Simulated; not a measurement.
## LaAs (model cell, started as CsCl type), mode at q = (0, 0.25, -0.5) of 67.5i cm⁻¹, pattern of space group no. 67: energy from the parent against largest atomic shift, fitted and tested on a withheld row

System: LaAs (model cell, started as CsCl type), mode at q = (0, 0.25, -0.5) of 67.5i cm⁻¹, pattern of space group no. 67, 4 La and 4 As in the cell. Cell as run: a = 3.686, b = 7.371, c = 8.242 Å, angles 63.4, 90.0, 90.0°, 8 atoms. From the study “What LaAs (model cell, started as CsCl type) distorts into”.

Method: DFT PBEsol, scalar-relativistic, plane waves, PAW. Settings shared by all rows: cutoff 420 eV, Methfessel-Paxton occupations, smearing width 0.15 eV. Each path keeps the symmetry of its pattern, so a lower phase may lie along a pattern not tried. Spin-orbit coupling is left out, which can matter for the heavy elements here. A phonon run warned that its eigensolver left some bands unconverged in a pass. The starting cell was built on a prototype and not taken from a measurement, so the phase need not exist.

Computed values, one withheld:

```
largest atomic shift (Å)  energy from the parent (meV/atom)
                       0                               0.00
                    0.04                              -0.47
                    0.08                              -1.84
                    0.14                              -5.22
                    0.22                             -11.14
                    0.32                             -17.23
                    0.45                             -18.30
                     0.6                                  ?
```

**Question.** What energy from the parent should the row at largest atomic shift = 0.6 Å hold? Fit a suitable law to the other rows.

**Law.** Measured from the parent, where it is zero, the energy is expanded in even powers of the amplitude, as for a mode whose two signs are alike. In symbols, E = c2 u² + c4 u⁴ + c6 u⁶, with energy from the parent in meV/atom.

**Fit.** Least squares on 6 rows gives c2 = -296.232, c4 = 1487.07 and c6 = -2323.28.

```
largest atomic shift (Å)  computed      fit  computed − fit
                    0.04     -0.47   -0.470           0.000
                    0.08     -1.84   -1.836          -0.004
                    0.14     -5.22   -5.252           0.032
                    0.22    -11.14  -11.117          -0.023
                    0.32    -17.23  -17.236           0.006
                    0.45    -18.30  -18.300           0.000
```

The quadratic term is negative, so the parent is unstable along this mode; the fit's minimum lies at u = 0.398 Å, 18.8 meV/atom down.

**Prediction.** At largest atomic shift = 0.6 Å the law predicts -22.314 meV/atom. The computed value is -3.56 meV/atom, 18.754 above the prediction. The row lies beyond the fitted rows, so this is an extrapolation. The miss is 1100 times the rms residual of the fit, 0.016.

So the prediction fails: the law follows the fitted rows but not this one.

Measured cost of this study's runs, whether or not they are used above (PBEsol, LaAs, cutoff 420 eV), all on 4 threads of Arm Neoverse V2, shared host:

| run | atoms | k-mesh | q-mesh | runs | wall time |
| --- | --- | --- | --- | --- | --- |
| SCF | 2 | 6×6×6 | – | 1 | 0.7 s |
| cell relaxation | 2 | 10×10×10 | – | 1 | 4 s |
| SCF | 2 | 10×10×10 | – | 1 | 1.1 s |
| cell relaxation | 2 | 12×12×12 | – | 1 | 5.5 s |
| DFPT phonons | 2 | 12×12×12 | – | 1 | 16 s |
| DFPT phonons | 2 | 12×12×12 | 4×4×4 | 1 | 7.7 min |
| SCF | 4 | 10×8×8 | – | 8 | 4.8 to 6.7 s each |
| cell relaxation | 4 | 10×8×8 | – | 1 | 37 s |
| cell relaxation | 4 | 8×8×10 | – | 1 | 11 s |
| DFPT phonons | 4 | 8×8×10 | – | 1 | 78 s |
| SCF | 8 | 8×6×6 | – | 9 | 12 to 18 s each |

[Logs are printed without paths, hosts, clocks, repeated set-up lines and the standing remarks that a program may print on its own settings, such as how far it seeks lower states.]

[Hosts, paths, dates, database ids (printed as entryN), source tags and the programs' standing remarks are cut or masked in the printed files.]
